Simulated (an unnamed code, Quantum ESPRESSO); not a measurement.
# Ga2SSe, 1 layer: response to a perpendicular field, part 3 of 6

Aim: how Ga2SSe, 1 layer screens a field along its normal, and what the field does to its bands.

Quantum ESPRESSO 7.5; plane-wave DFT, RPBE, GBRV ultrasoft pseudopotentials made under PBE; geometry and cross-check by the unnamed code with PAW datasets.

So far. Step 3 (SCF with pw.x: no field): The run needed 13 iterations to bring the estimated error under 1e-09 Ry; the largest force on any atom, held or free, is 0.20 eV/Å. Step 4 (Electrostatic potential): The vacuum is flat to 0.1 meV/Å, so its level is well defined. Inside the slab the curve depends on the local part of the pseudopotentials; only the vacuum level has a meaning of its own.

## (5) Band structure: no field

A bands run reads the converged density and follows the path given under K_POINTS.

f0.bands.in

```
&control
  prefix = 'f0.bands'
  outdir = './out'
  pseudo_dir = './pseudo'
  calculation = 'bands'
  tefield = .true.
  dipfield = .true.
/
&system
  ibrav = 0
  nat = 4
  ntyp = 3
  ecutwfc = 40
  ecutrho = 200
  input_dft = 'rpbe'
  occupations = 'smearing'
  smearing = 'fd'
  degauss = 0.004
  edir = 3
  emaxpos = 0.97
  eopreg = 0.04
  eamp = 0.0
  nbnd = 31
/
&electrons
  conv_thr = 1e-07
  mixing_beta = 0.4
  electron_maxstep = 120
  mixing_mode = 'local-TF'
/
ATOMIC_SPECIES
  Se  78.9710  se_pbe_v1.uspp.F.UPF
  Ga  69.7230  ga_pbe_v1.4.uspp.F.UPF
  S   32.0600  s_pbe_v1.4.uspp.F.UPF
CELL_PARAMETERS angstrom
  3.72138678049363 -0.00000000000000 0.00000000000000
  -1.86069339024682 3.22281548921507 0.00000000000000
  0.00000000000000 0.00000000000000 21.47967529860000
ATOMIC_POSITIONS crystal
  Se  0.333333333333 0.666666666667 0.392157510541
  Ga  -0.000000000000 -0.000000000000 0.448568821005
  Ga  -0.000000000000 -0.000000000000 0.563530160454
  S   0.333333333333 0.666666666667 0.612006337900
K_POINTS crystal_b
4
  0.0000000000 0.0000000000 0.0000000000 14
  0.5000000000 0.0000000000 0.0000000000 14
  0.3333333333 0.3333333333 0.0000000000 14
  0.0000000000 0.0000000000 0.0000000000 1
```

Command:

```bash
$ cp -r out/f0.save out/f0.bands.save
$ cp out/f0.xml out/f0.bands.xml
$ OMP_NUM_THREADS=1 mpirun -n 4 pw.x -nk 4 -in f0.bands.in > f0.bands.out
```

Log:

```text
[banner, memory and clock lines left out]
Program PWSCF v.7.5 starts

          URL

     Presently no symmetry can be used with electric field

     IMPORTANT: XC functional enforced from input :
     Exchange-correlation= RPBE
                           (   1   4  44   4   0   0   0)
     Any further DFT definition will be discarded
     Please, verify this is what you really want

     Atomic positions and unit cell read from directory:
     ./out/f0.bands.save/

     G-vector sticks info

     bravais-lattice index     =            0
     lattice parameter (alat)  =       7.0324  a.u.
     unit-cell volume          =    1738.4595 (a.u.)^3
     number of atoms/cell      =            4
     number of atomic types    =            3
     number of electrons       =        50.00
     number of Kohn-Sham states=           31
     kinetic-energy cutoff     =      40.0000  Ry
     charge density cutoff     =     200.0000  Ry
     Exchange-correlation= RPBE
                           (   1   4  44   4   0   0   0)

     celldm(1)=   7.032402  celldm(2)=   0.000000  celldm(3)=   0.000000
     celldm(4)=   0.000000  celldm(5)=   0.000000  celldm(6)=   0.000000

     crystal axes: (cart. coord. in units of alat)
               a(1) = (   1.000000  -0.000000   0.000000 )
               a(2) = (  -0.500000   0.866025   0.000000 )
               a(3) = (   0.000000   0.000000   5.771955 )

     reciprocal axes: (cart. coord. in units 2 pi/alat)
               b(1) = (  1.000000  0.577350 -0.000000 )
               b(2) = (  0.000000  1.154701 -0.000000 )
               b(3) = ( -0.000000 -0.000000  0.173252 )

     PseudoPot. # 1 for Se read from file:
     ./pseudo/se_pbe_v1.uspp.F.UPF
     Pseudo is Ultrasoft + core correction, Zval =  6.0
     Generated by new atomic code, or converted to UPF format
     Using radial grid of  877 points,  6 beta functions with:
                l(1) =   0
                l(2) =   0
                l(3) =   1
                l(4) =   1
                l(5) =   2
                l(6) =   2
     Q(r) pseudized with  8 coefficients,  rinner =    1.300   1.300   1.300
                                                       1.300   1.300

     PseudoPot. # 2 for Ga read from file:
     ./pseudo/ga_pbe_v1.4.uspp.F.UPF
     Pseudo is Ultrasoft + core correction, Zval = 19.0
     Generated by new atomic code, or converted to UPF format
     Using radial grid of  871 points,  6 beta functions with:
                l(1) =   0
                l(2) =   0
                l(3) =   1
                l(4) =   1
                l(5) =   2
                l(6) =   2
     Q(r) pseudized with  8 coefficients,  rinner =    1.250   1.250   1.250
                                                       1.250   1.250

     PseudoPot. # 3 for S  read from file:
     ./pseudo/s_pbe_v1.4.uspp.F.UPF
     Pseudo is Ultrasoft + core correction, Zval =  6.0
     Generated by new atomic code, or converted to UPF format
     Using radial grid of  907 points,  6 beta functions with:
                l(1) =   0
                l(2) =   0
                l(3) =   1
                l(4) =   1
                l(5) =   2
                l(6) =   2
     Q(r) pseudized with  8 coefficients,  rinner =    1.300   1.300   1.300
                                                       1.300   1.300

     atomic species   valence    mass     pseudopotential
     Se                6.00    78.97100     Se( 1.00)
     Ga               19.00    69.72300     Ga( 1.00)
     S                 6.00    32.06000     S ( 1.00)

     No symmetry found

   Cartesian axes

     site n.     atom                  positions (alat units)
         1        Se     tau(   1) = (  -0.0000000   0.5773503   2.2635153  )
         2        Ga     tau(   2) = (   0.0000000   0.0000000   2.5891188  )
         3        Ga     tau(   3) = (   0.0000000   0.0000000   3.2526705  )
         4        S      tau(   4) = (  -0.0000000   0.5773503   3.5324728  )

     number of k points=    43  Fermi-Dirac smearing, width (Ry)=  0.0040
                       cart. coord. in units 2pi/alat
        k(    1) = (   0.0000000   0.0000000   0.0000000), wk =   0.0465116
        k(    2) = (   0.0357143   0.0206197   0.0000000), wk =   0.0465116
        k(    3) = (   0.0714286   0.0412393   0.0000000), wk =   0.0465116
        k(    4) = (   0.1071429   0.0618590   0.0000000), wk =   0.0465116
        k(    5) = (   0.1428571   0.0824786   0.0000000), wk =   0.0465116
        k(    6) = (   0.1785714   0.1030983   0.0000000), wk =   0.0465116
        k(    7) = (   0.2142857   0.1237179   0.0000000), wk =   0.0465116
        k(    8) = (   0.2500000   0.1443376   0.0000000), wk =   0.0465116
        k(    9) = (   0.2857143   0.1649572   0.0000000), wk =   0.0465116
        k(   10) = (   0.3214286   0.1855769   0.0000000), wk =   0.0465116
        k(   11) = (   0.3571429   0.2061965   0.0000000), wk =   0.0465116
        k(   12) = (   0.3928571   0.2268162   0.0000000), wk =   0.0465116
        k(   13) = (   0.4285714   0.2474358   0.0000000), wk =   0.0465116
        k(   14) = (   0.4642857   0.2680555   0.0000000), wk =   0.0465116
        k(   15) = (   0.5000000   0.2886751   0.0000000), wk =   0.0465116
        k(   16) = (   0.4880952   0.3092948   0.0000000), wk =   0.0465116
        k(   17) = (   0.4761905   0.3299144   0.0000000), wk =   0.0465116
        k(   18) = (   0.4642857   0.3505341   0.0000000), wk =   0.0465116
        k(   19) = (   0.4523810   0.3711537   0.0000000), wk =   0.0465116
        k(   20) = (   0.4404762   0.3917734   0.0000000), wk =   0.0465116
        k(   21) = (   0.4285714   0.4123930   0.0000000), wk =   0.0465116
        k(   22) = (   0.4166667   0.4330127   0.0000000), wk =   0.0465116
        k(   23) = (   0.4047619   0.4536324   0.0000000), wk =   0.0465116
        k(   24) = (   0.3928571   0.4742520   0.0000000), wk =   0.0465116
        k(   25) = (   0.3809524   0.4948717   0.0000000), wk =   0.0465116
        k(   26) = (   0.3690476   0.5154913   0.0000000), wk =   0.0465116
        k(   27) = (   0.3571429   0.5361110   0.0000000), wk =   0.0465116
        k(   28) = (   0.3452381   0.5567306   0.0000000), wk =   0.0465116
        k(   29) = (   0.3333333   0.5773503   0.0000000), wk =   0.0465116
        k(   30) = (   0.3095238   0.5361110   0.0000000), wk =   0.0465116
        k(   31) = (   0.2857143   0.4948717   0.0000000), wk =   0.0465116
        k(   32) = (   0.2619048   0.4536324   0.0000000), wk =   0.0465116
        k(   33) = (   0.2380952   0.4123930   0.0000000), wk =   0.0465116
        k(   34) = (   0.2142857   0.3711537   0.0000000), wk =   0.0465116
[...]
-15.8315 -15.7800 -15.7269 -15.7071 -15.5700 -15.5356 -15.5087 -15.4062
   -13.2479 -13.1519  -8.1384  -7.1943  -4.9406  -4.3474  -3.9203  -3.1454
    -2.8016   1.3451   1.6783   3.2428   3.6858   4.1338   5.5748

          k = 0.4048 0.4536 0.0000 (  7447 PWs)   bands (ev):

   -95.3998 -95.3996 -95.3588 -95.2348 -95.2346 -95.1854 -16.0128 -15.8356
   -15.8314 -15.7813 -15.7258 -15.7083 -15.5709 -15.5337 -15.5103 -15.4059
   -13.2239 -13.1303  -8.1202  -7.1681  -5.0729  -4.4900  -3.9248  -3.1267
    -2.8188   1.3643   1.7533   3.2334   3.8611   4.3538   5.5089

          k = 0.3929 0.4743 0.0000 (  7469 PWs)   bands (ev):

   -95.3999 -95.3997 -95.3588 -95.2349 -95.2347 -95.1854 -16.0129 -15.8358
   -15.8313 -15.7825 -15.7247 -15.7095 -15.5717 -15.5319 -15.5121 -15.4056
   -13.1999 -13.1089  -8.1039  -7.1436  -5.1999  -4.6358  -3.8983  -3.1076
    -2.8429   1.3466   1.8193   3.2317   4.0336   4.5450   5.5599

          k = 0.3810 0.4949 0.0000 (  7463 PWs)   bands (ev):

   -95.3999 -95.3997 -95.3588 -95.2348 -95.2347 -95.1854 -16.0131 -15.8361
   -15.8312 -15.7835 -15.7235 -15.7108 -15.5723 -15.5300 -15.5139 -15.4053
   -13.1773 -13.0885  -8.0906  -7.1225  -5.3130  -4.7684  -3.8556  -3.0893
    -2.8737   1.3072   1.8747   3.2391   4.1514   4.7096   5.7409

          k = 0.3690 0.5155 0.0000 (  7467 PWs)   bands (ev):

   -95.3999 -95.3997 -95.3588 -95.2349 -95.2347 -95.1854 -16.0133 -15.8365
   -15.8311 -15.7843 -15.7223 -15.7120 -15.5727 -15.5281 -15.5157 -15.4050
   -13.1571 -13.0706  -8.0812  -7.1065  -5.4061  -4.8781  -3.8061  -3.0725
    -2.9099   1.2616   1.9174   3.2520   4.1925   4.8766   6.0016

          k = 0.3571 0.5361 0.0000 (  7459 PWs)   bands (ev):

   -95.3998 -95.3997 -95.3588 -95.2348 -95.2347 -95.1854 -16.0135 -15.8368
   -15.8310 -15.7849 -15.7213 -15.7131 -15.5730 -15.5262 -15.5175 -15.4048
   -13.1410 -13.0562  -8.0759  -7.0963  -5.4748  -4.9591  -3.7578  -3.0578
    -2.9483   1.2213   1.9465   3.2658   4.1884   5.0286   6.2672

          k = 0.3452 0.5567 0.0000 (  7471 PWs)   bands (ev):

   -95.3998 -95.3998 -95.3589 -95.2348 -95.2348 -95.1854 -16.0137 -15.8370
   -15.8309 -15.7853 -15.7205 -15.7139 -15.5732 -15.5247 -15.5191 -15.4046
   -13.1303 -13.0466  -8.0740  -7.0917  -5.5166  -5.0080  -3.7204  -3.0452
    -2.9822   1.1941   1.9624   3.2765   4.1743   5.1293   6.4509

          k = 0.3333 0.5774 0.0000 (  7473 PWs)   bands (ev):

   -95.3998 -95.3998 -95.3588 -95.2348 -95.2348 -95.1854 -16.0138 -15.8371
   -15.8309 -15.7854 -15.7201 -15.7142 -15.5732 -15.5239 -15.5198 -15.4046
   -13.1264 -13.0432  -8.0738  -7.0908  -5.5304  -5.0242  -3.7054  -3.0379
    -2.9990   1.1845   1.9671   3.2807   4.1679   5.1620   6.5035

          k = 0.3095 0.5361 0.0000 (  7455 PWs)   bands (ev):

   -95.3998 -95.3998 -95.3588 -95.2348 -95.2347 -95.1854 -16.0133 -15.8366
   -15.8310 -15.7850 -15.7211 -15.7133 -15.5731 -15.5260 -15.5177 -15.4049
   -13.1442 -13.0590  -8.0688  -7.0865  -5.4778  -4.9642  -3.7742  -3.0621
    -2.9280   1.2240   1.9557   3.2601   4.1940   5.0715   6.3933

          k = 0.2857 0.4949 0.0000 (  7453 PWs)   bands (ev):

   -95.3998 -95.3997 -95.3589 -95.2348 -95.2347 -95.1854 -16.0113 -15.8346
   -15.8314 -15.7839 -15.7227 -15.7118 -15.5731 -15.5289 -15.5147 -15.4060
   -13.2021 -13.1102  -8.0383  -7.0514  -5.3321  -4.8017  -3.9506  -3.1110
    -2.7638   1.3359   1.9415   3.1961   4.2482   4.9062   6.1329

          k = 0.2619 0.4536 0.0000 (  7441 PWs)   bands (ev):

   -95.3998 -95.3996 -95.3588 -95.2348 -95.2346 -95.1854 -16.0073 -15.8324
   -15.8300 -15.7825 -15.7240 -15.7109 -15.5736 -15.5313 -15.5120 -15.4081
   -13.3019 -13.1987  -7.9659  -6.9586  -5.1149  -4.5637  -4.1675  -3.1878
    -2.5554   1.4987   1.9462   3.1028   4.2770   4.7631   5.7140

          k = 0.2381 0.4124 0.0000 (  7427 PWs)   bands (ev):

   -95.3997 -95.3996 -95.3588 -95.2347 -95.2346 -95.1854 -16.0006 -15.8332
   -15.8235 -15.7811 -15.7246 -15.7108 -15.5748 -15.5331 -15.5096 -15.4116
   -13.4395 -13.3212  -7.8493  -6.7946  -4.8471  -4.3783  -4.2691  -3.2892
    -2.3353   1.6782   1.9754   3.0165   4.2512   4.6628   5.2852

          k = 0.2143 0.3712 0.0000 (  7441 PWs)   bands (ev):

   -95.3998 -95.3996 -95.3588 -95.2347 -95.2346 -95.1854 -15.9911 -15.8343
   -15.8139 -15.7802 -15.7244 -15.7113 -15.5770 -15.5340 -15.5075 -15.4165
   -13.6057 -13.4699  -7.7020  -6.5597  -4.5479  -4.5357  -3.9437  -3.4048
    -2.1241   1.8310   2.0201   2.9830   4.1914   4.5876   4.9059

          k = 0.1905 0.3299 0.0000 (  7425 PWs)   bands (ev):

   -95.3997 -95.3996 -95.3588 -95.2347 -95.2345 -95.1854 -15.9787 -15.8353
   -15.8015 -15.7798 -15.7233 -15.7121 -15.5801 -15.5342 -15.5057 -15.4229
   -13.7889 -13.6349  -7.5514  -6.2640  -4.6111  -4.2341  -3.5963  -3.5191
    -1.9375   1.9261   2.0629   3.0218   4.1127   4.4880   4.6648

          k = 0.1667 0.2887 0.0000 (  7413 PWs)   bands (ev):

   -95.3997 -95.3995 -95.3588 -95.2347 -95.2345 -95.1854 -15.9638 -15.8359
   -15.7877 -15.7793 -15.7220 -15.7118 -15.5841 -15.5336 -15.5042 -15.4309
   -13.9780 -13.8059  -7.4306  -5.9259  -4.5711  -3.9229  -3.6105  -3.2436
    -1.7873   1.9653   2.0954   3.0866   4.0162   4.2941   4.6746

          k = 0.1429 0.2474 0.0000 (  7421 PWs)   bands (ev):

   -95.3996 -95.3995 -95.3589 -95.2346 -95.2345 -95.1855 -15.9472 -15.8355
   -15.7839 -15.7685 -15.7216 -15.7079 -15.5888 -15.5325 -15.5029 -15.4404
   -14.1630 -13.9734  -7.3636  -5.5723  -4.4087  -3.6429  -3.6294  -2.9022
    -1.6795   1.9313   2.1539   3.0963   3.9234   4.1594   4.7006

          k = 0.1190 0.2062 0.0000 (  7397 PWs)   bands (ev):

   -95.3995 -95.3994 -95.3588 -95.2345 -95.2344 -95.1854 -15.9301 -15.8332
   -15.7862 -15.7533 -15.7223 -15.6981 -15.5938 -15.5311 -15.5018 -15.4511
   -14.3356 -14.1293  -7.3514  -5.2462  -4.1614  -3.5488  -3.3684  -2.5890
    -1.6142   1.7957   2.2776   3.0097   3.8710   4.0617   4.4443

          k = 0.0952 0.1650 0.0000 (  7379 PWs)   bands (ev):

   -95.3994 -95.3994 -95.3589 -95.2344 -95.2343 -95.1855 -15.9148 -15.8281
   -15.7893 -15.7415 -15.7233 -15.6814 -15.5988 -15.5296 -15.5010 -15.4630
   -14.4891 -14.2668  -7.3765  -5.0077  -3.8751  -3.2667  -3.1490  -2.3195
    -1.5858   1.5643   2.4502   2.8449   3.8539   3.9324   4.2421

          k = 0.0714 0.1237 0.0000 (  7363 PWs)   bands (ev):

   -95.3994 -95.3994 -95.3588 -95.2344 -95.2343 -95.1854 -15.9033 -15.8197
   -15.7925 -15.7338 -15.7241 -15.6594 -15.6032 -15.5285 -15.5003 -15.4754
   -14.6176 -14.3803  -7.4174  -4.8861  -3.5385  -2.9780  -2.8433  -2.1056
    -1.5871   1.2606   2.4395   2.8251   3.7085   3.8709   4.1174

          k = 0.0476 0.0825 0.0000 (  7367 PWs)   bands (ev):

   -95.3994 -95.3994 -95.3588 -95.2344 -95.2343 -95.1854 -15.8963 -15.8094
   -15.7952 -15.7290 -15.7248 -15.6362 -15.6067 -15.5282 -15.4998 -15.4873
   -14.7154 -14.4651  -7.4571  -4.8438  -3.1777  -2.8566  -2.3855  -1.9529
    -1.6114   0.9294   2.1291   3.0677   3.5401   3.8074   4.0397

          k = 0.0238 0.0412 0.0000 (  7373 PWs)   bands (ev):

   -95.3995 -95.3994 -95.3588 -95.2344 -95.2344 -95.1854 -15.8929 -15.8009
   -15.7970 -15.7262 -15.7251 -15.6174 -15.6090 -15.5294 -15.4995 -15.4961
   -14.7773 -14.5176  -7.4848  -4.8342  -2.8811  -2.7848  -2.0025  -1.8624
    -1.6522   0.6485   1.8331   3.2990   3.4353   3.7421   3.9814

          k = 0.0000 0.0000 0.0000 (  7407 PWs)   bands (ev):

   -95.3995 -95.3995 -95.3588 -95.2345 -95.2345 -95.1854 -15.8919 -15.7977
   -15.7977 -15.7253 -15.7253 -15.6098 -15.6098 -15.5304 -15.4994 -15.4994
   -14.7985 -14.5354  -7.4946  -4.8333  -2.7611  -2.7611  -1.8325  -1.8325
    -1.6871   0.5316   1.7111   3.4008   3.4008   3.7106   3.9577

     XML data file, pseudopotentials, collected wavefunctions

Note: The following floating-point exceptions are signalling: IEEE_UNDERFLOW_FLAG
Note: The following floating-point exceptions are signalling: IEEE_UNDERFLOW_FLAG
Note: The following floating-point exceptions are signalling: IEEE_UNDERFLOW_FLAG
Note: The following floating-point exceptions are signalling: IEEE_UNDERFLOW_FLAG
[key lines of the parts left out:]
Dipole field         -0.0003 Ry au,
```

Numbers from this step:

```
valence top, on the run's zero : -1.586 eV
gap by band count              : 2.117 eV
```

Band numbers count within the set of bands kept for display. The electronic bands at the labelled points (eV, zero at the highest filled level of the SCF mesh; v1 is the highest filled band, c1 the lowest empty one):

| point | v4 | v3 | v2 | v1 | c1 | c2 | c3 | c4 |
| --- | --- | --- | --- | --- | --- | --- | --- | --- |
| Γ | -1.18 | -0.25 | -0.25 | -0.10 | 2.11 | 3.29 | 4.98 | 4.98 |
| halfway | -2.13 | -1.79 | -0.99 | -0.14 | 2.98 | 3.23 | 5.23 | 5.46 |
| M | -2.28 | -1.74 | -1.54 | -1.20 | 2.37 | 2.61 | 4.50 | 4.81 |
| halfway | -2.76 | -2.34 | -1.56 | -1.22 | 2.93 | 3.26 | 4.83 | 5.27 |
| K | -3.44 | -2.12 | -1.45 | -1.42 | 2.77 | 3.55 | 4.86 | 5.75 |
| halfway | -2.34 | -2.03 | -1.66 | -0.20 | 3.55 | 3.68 | 4.67 | 5.60 |
| Γ | -1.18 | -0.25 | -0.25 | -0.10 | 2.11 | 3.29 | 4.98 | 4.98 |

Along this path the valence top lies between K and Γ and the conduction bottom at Γ.

## (6) Ground state: field 0.1 V/Å

eamp is the field in Hartree atomic units (1 a.u. = 51.42 V/Å). With dipfield on, it is the field in the vacuum beside an isolated sheet. The run starts from the density of the one before.

f1.in

```
&control
  prefix = 'f1'
  outdir = './out'
  pseudo_dir = './pseudo'
  calculation = 'scf'
  tprnfor = .true.
  tefield = .true.
  dipfield = .true.
/
&system
  ibrav = 0
  nat = 4
  ntyp = 3
  ecutwfc = 40
  ecutrho = 200
  input_dft = 'rpbe'
  occupations = 'smearing'
  smearing = 'fd'
  degauss = 0.004
  edir = 3
  emaxpos = 0.97
  eopreg = 0.04
  eamp = 0.00194469
/
&electrons
  conv_thr = 1e-09
  mixing_beta = 0.4
  electron_maxstep = 120
  mixing_mode = 'plain'
  startingpot = 'file'
/
ATOMIC_SPECIES
  Se  78.9710  se_pbe_v1.uspp.F.UPF
  Ga  69.7230  ga_pbe_v1.4.uspp.F.UPF
  S   32.0600  s_pbe_v1.4.uspp.F.UPF
CELL_PARAMETERS angstrom
  3.72138678049363 -0.00000000000000 0.00000000000000
  -1.86069339024682 3.22281548921507 0.00000000000000
  0.00000000000000 0.00000000000000 21.47967529860000
ATOMIC_POSITIONS crystal
  Se  0.333333333333 0.666666666667 0.392157510541
  Ga  -0.000000000000 -0.000000000000 0.448568821005
  Ga  -0.000000000000 -0.000000000000 0.563530160454
  S   0.333333333333 0.666666666667 0.612006337900
K_POINTS automatic
  12 12 1 0 0 0
```

Command:

```bash
$ cp -r out/f0.save out/f1.save
$ OMP_NUM_THREADS=1 mpirun -n 4 pw.x -nk 4 -in f1.in > f1.out
```

Log:

```text
[banner, memory and clock lines left out]
Program PWSCF v.7.5 starts
[...]
number of electrons       =        50.00
     number of Kohn-Sham states=           30
     kinetic-energy cutoff     =      40.0000  Ry
     charge density cutoff     =     200.0000  Ry
[...]
number of k points=    74  Fermi-Dirac smearing, width (Ry)=  0.0040
[...]
Dense  grid:    83043 G-vectors     FFT dimensions: (  32,  32, 192)
[...]
The initial density is read from file :
[...]
negative rho (up, down):  4.521E-04 0.000E+00
[...]
Starting wfcs are   32 randomized atomic wfcs
[...]
negative rho (up, down):  4.508E-04 0.000E+00
[...]
estimated scf accuracy    <       0.00884113 Ry
[...]
negative rho (up, down):  4.501E-04 0.000E+00
[...]
estimated scf accuracy    <       0.05102455 Ry
[...]
negative rho (up, down):  4.503E-04 0.000E+00
[...]
estimated scf accuracy    <       0.00001312 Ry
[...]
negative rho (up, down):  4.505E-04 0.000E+00
[...]
estimated scf accuracy    <       0.00000191 Ry
[...]
negative rho (up, down):  4.507E-04 0.000E+00
[...]
estimated scf accuracy    <       0.00000013 Ry
[...]
negative rho (up, down):  4.508E-04 0.000E+00
[...]
estimated scf accuracy    <       0.00000002 Ry
[...]
negative rho (up, down):  4.509E-04 0.000E+00
[...]
estimated scf accuracy    <          2.3E-09 Ry
[...]
negative rho (up, down):  4.509E-04 0.000E+00
[...]
Computed dipole along edir(3) :
        Dipole                0.0473 Ry au,          0.1202 Debye
        Dipole field          0.0003 Ry au,
        E field amplitude [Ha a.u.]:  1.9447E-03
        Potential amp.        0.1249 Ry
        Total length         38.9671 bohr
[...]
the Fermi energy is    -0.4310 ev
!    total energy              =    -898.87625131 Ry
     estimated scf accuracy    <          1.5E-10 Ry
     smearing contrib. (-TS)   =      -0.00000000 Ry
     internal energy E=F+TS    =    -898.87625131 Ry
[...]
one-electron contribution =   -3466.12464189 Ry
     hartree contribution      =    1735.00164101 Ry
     xc contribution           =    -135.57232942 Ry
     ewald contribution        =     967.81924672 Ry
     electric field correction =      -0.00016773 Ry
     convergence has been achieved in   8 iterations
     negative rho (up, down):  4.509E-04 0.000E+00
[...]
Total force =     0.009860     Total SCF correction =     0.000019
[...]
```

This step gave:

* free energy: -12229.8344 eV
* Fermi energy: -0.431 eV
* dipole along the normal: 0.02502 e·Å
* valence top, on the run's zero: -1.569 eV
* conduction bottom, on the run's zero: 0.5469 eV
* gap by band count: 2.116 eV

The dipole goes from -0.0183 to 0.0250 e Å, 0.4335 e Å per V/Å.

## (7) Electrostatic potential

f1.pot.in

```
&inputpp
  prefix = 'f1'
  outdir = './out'
  filplot = 'f1.pot.dat'
  plot_num = 11
/
```

Command:

```bash
$ OMP_NUM_THREADS=1 mpirun -n 4 pp.x -in f1.pot.in > f1.pot.out
```

Numbers from this step:

* slope of the potential above: 0.1000 eV/Å
* upper vacuum line continued to the top atoms, over the valence top: 5.989 eV
* slope of the potential below: 0.09996 eV/Å
* lower vacuum line continued to the bottom atoms, over the valence top: 5.894 eV

The slope in the vacuum is 0.100 eV/Å for an applied 0.10 V/Å, as it should be.

(Continued in part 4 of 6.)

[Logs are printed without paths, hosts, clocks, repeated set-up lines and the standing remarks that a program may print on its own settings, such as how far it seeks lower states.]

[Hosts, paths, dates, database ids (printed as entryN), source tags and the programs' standing remarks are cut or masked in the printed files.]

[Maps of the electrostatic potential energy from the unnamed code leave out the sawtooth potential of an applied field or a dipole correction, so their vacuum need not be flat; planar profiles and work functions include it.]
